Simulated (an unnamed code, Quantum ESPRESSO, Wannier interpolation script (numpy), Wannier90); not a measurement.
# Do two codes agree on the Hall response of 2H TaSSe monolayer?, part 2 of 2

The same cell of 2H TaSSe monolayer goes through two programs. Which numbers are robust?

unnamed code, and Quantum ESPRESSO with Wannier90; PBE, plane waves, spinors with spin–orbit coupling; Wannier interpolation.

So far. Step 7 (Berry-phase sums): On the meshes from coarse to fine the spin Hall component z:xy at 100 K reads -0.157, -0.184 and -0.183 (hbar/e) e²/h. The last step changes it by under 1 %. Step 8 (Self-consistent run, Quantum ESPRESSO): The run, held to time reversal, converged; its Fermi energy lies at 0.44 eV on this program's zero.

**9. Non-self-consistent run**

Level of this step: PBE plane-wave DFT on spinors with spin-orbit coupling, PseudoDojo norm-conserving fully relativistic potentials (Quantum ESPRESSO).

This interface needs every point of a uniform mesh, without symmetry, and many empty states for the outer window.

nscf.in reads:

```
&control
  calculation = 'nscf', prefix = 'w', outdir = './tmp', pseudo_dir = './pseudo', verbosity = 'low'
/
&system
  ibrav = 0, nat = 3, ntyp = 3
  ecutwfc = 73
  occupations = 'smearing', smearing = 'fd', degauss = 0.003675
  nbnd = 112
  noncolin = .true., lspinorb = .true.
  nosym = .true., noinv = .true.
/
&electrons
  conv_thr = 1e-09, mixing_beta = 0.4, mixing_mode = 'plain', electron_maxstep = 100, diago_full_acc = .true.
/
CELL_PARAMETERS angstrom
 3.40700544 -0.00000000 0.00000000
 -1.70350272 2.95055326 -0.00000000
 0.00000000 0.00000000 16.66000000
ATOMIC_SPECIES
 Ta 1.0 Ta.upf
 S 1.0 S.upf
 Se 1.0 Se.upf
ATOMIC_POSITIONS crystal
 Ta -0.00000000 -0.00000000 0.50436653
 S 0.33333333 0.66666667 0.59486148
 Se 0.33333333 0.66666667 0.40077199
K_POINTS crystal
25
 0.0000000000 0.0000000000 0.0000000000 0.04000000
 0.0000000000 0.2000000000 0.0000000000 0.04000000
 0.0000000000 0.4000000000 0.0000000000 0.04000000
 ... (the rest of the uniform mesh)
```

The run is started by

```console
OMP_NUM_THREADS=1 mpirun -n 4 pw.x -nk 4 -in nscf.in > nscf.out
```

The log of the run:

```text
[excerpt: banner, timings and solver notes left out]
[banner, memory and clock lines left out]
     bravais-lattice index     =            0
     lattice parameter (alat)  =       6.4383  a.u.
     unit-cell volume          =    1130.1807 (a.u.)^3
     number of atoms/cell      =            3
     number of atomic types    =            3
     number of electrons       =        35.00
     number of Kohn-Sham states=          112
     kinetic-energy cutoff     =      73.0000  Ry
     charge density cutoff     =     292.0000  Ry
[...]
14.4478  14.4625  14.8162  14.8230  14.9027  14.9176  15.4252  15.4325
    15.7686  15.7987  15.8583  15.8591  16.3924  16.4101  16.7602  16.7908
    17.7461  17.7569  17.9209  17.9983  18.3660  18.3704  18.9377  18.9627
    19.1865  19.2221  19.9649  20.0014  20.1312  20.1328  20.3232  20.4092
    21.0865  21.1364  21.3089  21.3529  21.7135  21.7914  22.3371  22.3480
     the Fermi energy is     0.5272 ev
     (compare with:     0.4390 eV, computed in scf)
     XML data file, pseudopotentials, collected wavefunctions
```

**10. Overlaps, projections and spin matrices**

Overlaps between neighbouring points give spreads and the position operator; the spin matrices serve the spin current.

pw2wan.in reads:

```
&inputpp
  outdir = './tmp', prefix = 'w', seedname = 'w'
  write_mmn = .true., write_amn = .true., write_spn = .true., spn_formatted = .true.
/
```

The run is started by

```console
OMP_NUM_THREADS=1 mpirun -n 4 pw2wannier90.x -in pw2wan.in > pw2wannier90.out
```

The log of the run:

```text
[excerpt: banner, timings and solver notes left out]
[banner, memory and clock lines left out]
     Reading nscf_save data
     ./tmp/w.save/
     IMPORTANT: XC functional enforced from input :
     Exchange-correlation= PBE
                           (   1   4   3   4   0   0   0)
     Any further DFT definition will be discarded
     Please, verify this is what you really want
     Reading collected, re-writing distributed wavefunctions
      Spin CASE ( non-collinear )
  Wannier mode is: standalone
  -----------------
  *** Reading nnkp
  -----------------
[...]
0.000000    0.000000    2.466331  2  1  1    1.000000
[... cut ...]
  *** Compute  A projections
  Number of local k points =       25
  AMN calculated
  ---------------
  *** Compute  M
  ---------------
  Number of local k points =       25
  MMN calculated
  ------------------
  *** Compute  Spin
  ------------------
  Number of local k points =       25
  SPIN calculated
  *** Orbital terms are not computed
  *** SHC terms are not computed
  ----------------
  *** Write bands
  ----------------
  *** Plot info is not printed
  *** Parity info is not printed
  ------------
  *** Stop pp
  ------------
     Internal routines:
     Internal routines:
```

**11. Wannier90**

The subspace is chosen for smoothness across the zone with the frozen states kept; with no localisation steps the functions are the projections of the trial orbitals on that subspace.

w.win reads:

```
num_wann = 28
num_bands = 94
exclude_bands = 1-18
dis_win_max = 21.7
dis_froz_max = 3.44
dis_num_iter = 40
dis_conv_tol = 1e-7
dis_mix_ratio = 0.8
num_iter = 0
conv_tol = 1e-6
conv_window = 4
num_print_cycles = 50
guiding_centres = true
spinors = true
spn_formatted = true
write_u_matrices = true
begin projections
f=-0.000000,-0.000000,0.504367:s;d
f=0.333333,0.666667,0.594861:s;p
f=0.333333,0.666667,0.400772:s;p
end projections
begin unit_cell_cart
ang
 3.40700544 -0.00000000 0.00000000
 -1.70350272 2.95055326 -0.00000000
 0.00000000 0.00000000 16.66000000
end unit_cell_cart
begin atoms_frac
Ta -0.00000000 -0.00000000 0.50436653
S 0.33333333 0.66666667 0.59486148
Se 0.33333333 0.66666667 0.40077199
end atoms_frac
mp_grid = 5 5 1
begin kpoints
 0.0000000000 0.0000000000 0.0000000000
 0.0000000000 0.2000000000 0.0000000000
 0.0000000000 0.4000000000 0.0000000000
 ... (the rest of the uniform mesh)
end kpoints
```

The run is started by

```console
OMP_NUM_THREADS=1 mpirun -n 4 wannier90.x w > wannier90.out
```

The log of the run:

```text
[excerpt: banners, tables of k-points and intermediate centres left out]
                                    SYSTEM
                                    ------
                              Lattice Vectors (Ang)
                    a_1     3.407005  -0.000000   0.000000
                    a_2    -1.703503   2.950553  -0.000000
                    a_3     0.000000   0.000000  16.660000
                   Unit Cell Volume:     167.47550  (Ang^3)
                        Reciprocal-Space Vectors (Ang^-1)
                    b_1     1.844196   1.064747  -0.000000
[...]
 All done: wannier90 exiting
```

Wannier90's subspace iteration was stopped at its cap, which is common practice; the check of the interpolation is the first test of the model.

Numbers from this step:

```yaml
gauge_invariant_spread: 32.50 Å²
diagonal_spread: 0.09637 Å²
off_diagonal_spread: 13.44 Å²
total_spread: 46.03 Å²
```

Interpolated by postw90 (geninterp) along a path through the zone, the model misses the run's bands near the Fermi energy by 27 meV r.m.s. (90 meV at most).

**12. Sums over the zone**

The same sums are made on Wannier90's model.

A script takes Wannier90's subspace and gauge as they are, with no iterations of its own, and reads the exact spin matrices. Pairs of states closer than 0.02 eV are damped in the spin and orbital sums (the key broadening serves the optics alone). Meshes are rounded to multiples of the Wannier mesh, and the results are averaged over the point group, which imposes its zeros and equalities. The cell holds 16.7 Å along the normal, vacuum included. Logs give S/cm of that cell; tables and results give the sheet's conductance, and components with a current or field along the normal have no meaning.

berry.in reads:

```
seed = w
model = wannier90
reduce_mesh = true
fermi_energy = 0.43900
temperature = 100
threads = 4
electrons = 17
meshes = 55 55 1  120 120 1  175 175 1
outer_window = -13.83 21.7
frozen_window = -13.83 3.44
broadening = 0.05
plane = -0.5 -0.5 -0.0  1 0 0  0 1 0
plane_points = 61
node_window = 0.2
node_mesh = 14
```

The run is started by

```console
python berry.py berry.in
```

The log of the run:

```text
Wannier interpolation of Berry-phase quantities

 bands 94, functions 28, k-points 25 (5 5 1), neighbours 8
 states in the outer window: 76 to 92; frozen: 18 to 21
 subspace: Omega_I = 32.4966 A^2 [...]; least singular value of the projections 2.31e-01; [...]; share on the trial orbitals 0.9297
 total spread 46.0333 A^2
   n      centre (A)                     spread (A^2)
   1    0.0000    0.0000    7.6904     2.4822
   2    0.0000    0.0000    7.6904     2.4822
   3    0.0000    0.0000    8.3629     1.7745
   4    0.0000    0.0000    8.3629     1.7745
   5    0.0000    0.0274    8.2823     1.4225
   6    0.0000    0.0274    8.2823     1.4225
[...]
sums are averaged over 12 operations of the point group (6 with time reversal)
 Fermi level of the model for 17 electrons at 100 K: 0.4431 eV (+4 meV from the typed one)
 model ready after 1 s

 anomalous Hall conductivity at the Fermi level (S/cm)
   mesh            T = 0: yz          zx          xy    |  T: yz          zx          xy       seconds   points summed
   55   55    1          0.0         0.0         0.0  |         0.0         0.0         0.0       1.0      3025
  120  120    1          0.0         0.0         0.0  |         0.0         0.0         0.0       0.6      1525
  175  175    1          0.0         0.0         0.0  |         0.0         0.0         0.0       1.0      3000
 mesh 55 55 1: spin Hall z:xy x:yz y:zx     -28.5      11.5       9.5; orbital     195.0     -10.6     125.1; Nernst   0.000   0.000   0.000
 mesh 120 120 1: spin Hall z:xy x:yz y:zx     -38.5      11.7       8.6; orbital     194.3     -10.0     128.0; Nernst   0.000   0.000   0.000
 mesh 175 175 1: spin Hall z:xy x:yz y:zx     -37.4      11.6       8.7; orbital     194.0     -10.0     128.1; Nernst   0.000   0.000   0.000
 largest part removed by the averaging on the shifted mesh 55 55 1 (noise of model and mesh): ahc 0, shc 30, ohc 4

 at the Fermi level, T = 100 K: states below 17.001, density of states 3.108 /eV a cell
[...]
plasma energies xx yy zz (eV):    2.082    2.082    0.000
[...]
spin Hall conductivity ((hbar/e) S/cm); rows current, columns field
   x        63.0        0.0        0.0
             0.0      -63.0       11.6
             0.0       -8.7        0.0
   y         0.0      -63.0      -11.6
           -63.0        0.0        0.0
             8.7        0.0        0.0
   z         0.0      -37.4        0.0
            37.4        0.0        0.0
             0.0        0.0        0.0
 orbital (atom-centred) Hall conductivity ((hbar/e) S/cm); rows current, columns field
   x        53.4        0.0        0.0
             0.0      -53.4      -10.0
             0.0     -128.1        0.0
   y         0.0      -53.4       10.0
           -53.4        0.0        0.0
           128.1        0.0        0.0
   z         0.0      194.0        0.0
          -194.0        0.0        0.0
             0.0        0.0        0.0
 Berry curvature dipole D_ab:   0.0000   0.0013   0.0000  -0.0013   0.0000   0.0000   0.0000   0.0000   0.0000

[...]
curvature map on 61 x 61 points: largest |Omega| x y z (A^2)        1.4        1.5        9.0

 touching points of neighbouring bands within 0.2 eV: 0 found (0 s; the search isn't exhaustive)
    k (fractional)              lower band  E-EF (eV)  Chern number

 done after 5 s
```

Wall time 5.6 s (4 threads); peak memory 0.19 GiB; 14 s of CPU time.

The model follows the run's bands within 1.5 eV of the Fermi energy to 27 meV r.m.s. and 90 meV at worst, inside the 50 and 400 meV that were set as limits.

On the meshes from coarse to fine the spin Hall component z:xy at 100 K reads -0.123, -0.166 and -0.161 (hbar/e) e²/h. The last step changes it by about 3 %.

**13. Side by side**

Potentials: PAW in the unnamed code, norm-conserving in Quantum ESPRESSO. Cutoffs 420 and 993.2 eV, self-consistent meshes 7×7×1 and 7×7×1, smearing 0.05 and 0.05 eV.

| quantity | unnamed code | Quantum ESPRESSO |
| --- | --- | --- |
| spin Hall conductivity ((hbar/e) e²/h) | -0.183 | -0.161 |
| miss along the path near the Fermi energy, r.m.s. (eV) | 0.01358 | 0.0268 |

The runs together. Spin Hall conductivity against shift of the Fermi energy, zero at the neutral filling; values in (hbar/e) e²/h:

| shift of the Fermi energy (eV) | unnamed code | Quantum ESPRESSO |
| --- | --- | --- |
| -1.50 | -0.732 | -0.622 |
| -1.35 | -0.014 | -0.09 |
| -1.20 | -0.397 | -0.197 |
| -1.05 | 0.777 | 0.75 |
| -0.95 | 0.35 | 0.577 |
| -0.80 | 0.009 | 0.031 |
| -0.65 | 0.009 | 0.031 |
| -0.50 | 0.009 | 0.031 |
| -0.35 | -0.053 | -0.027 |
| -0.20 | -0.145 | -0.12 |
| -0.05 | -0.2 | -0.186 |
| 0.00 | -0.183 | -0.161 |
| 0.05 | -0.151 | -0.124 |
| 0.20 | -0.121 | -0.067 |
| 0.35 | -0.13 | -0.093 |
| 0.50 | -0.117 | -0.048 |
| 0.65 | -0.023 | 0.079 |
| 0.80 | 0.107 | 0.213 |
| 0.95 | 0.003 | 0.032 |
| 1.05 | 0.001 | 0.028 |
| 1.20 | 0.001 | 0.028 |
| 1.35 | 0.001 | 0.028 |
| 1.50 | 0.001 | 0.028 |

**14. Outcome**

```yaml
spin_hall_conductivity_dft: -0.183 (hbar/e) e²/h
spin_hall_conductivity_quantum_espresso: -0.161 (hbar/e) e²/h
```

**Reading.** The spin Hall conductivities, -0.183 and -0.161, differ by 12 % of the larger. In doubt for Quantum ESPRESSO: the spin Hall value (on the coarsest mesh the averaging over the point group removed a part that isn't small against it). Over the scan the two curves (z:xy) lie furthest apart at a shift of -1.25 eV (-0.259 against -0.689), which is 50 % of the larger curve's peak. Both models are summed by one script on like meshes, so this tests the states and the Wannier functions, not the sum. The spin operators differ too: projected for the unnamed code, exact for Quantum ESPRESSO. The orbital Hall values in the logs, 0.839 and 0.834, use the same shells but different trial orbitals. Only the intrinsic part is computed; wherever there are carriers, scattering adds side-jump and skew parts of either sign.

[Logs and program files are shortened in this print: banners, set-up blocks, solver, clock and traceback lines can be left out without a mark of their own.]

[Logs are printed without paths, hosts, clocks, repeated set-up lines and the standing remarks that a program may print on its own settings, such as how far it seeks lower states.]

[Hosts, paths, dates, database ids (printed as entryN), source tags and the programs' standing remarks are cut or masked in the printed files.]

[Where a cell is said to come from a database of computed structures, the database is the Materials Project.]

[Lattice constants of own cells that a recipe calls measured were typed without a cited source.]

[This study's Quantum ESPRESSO runs used version 7.5.]
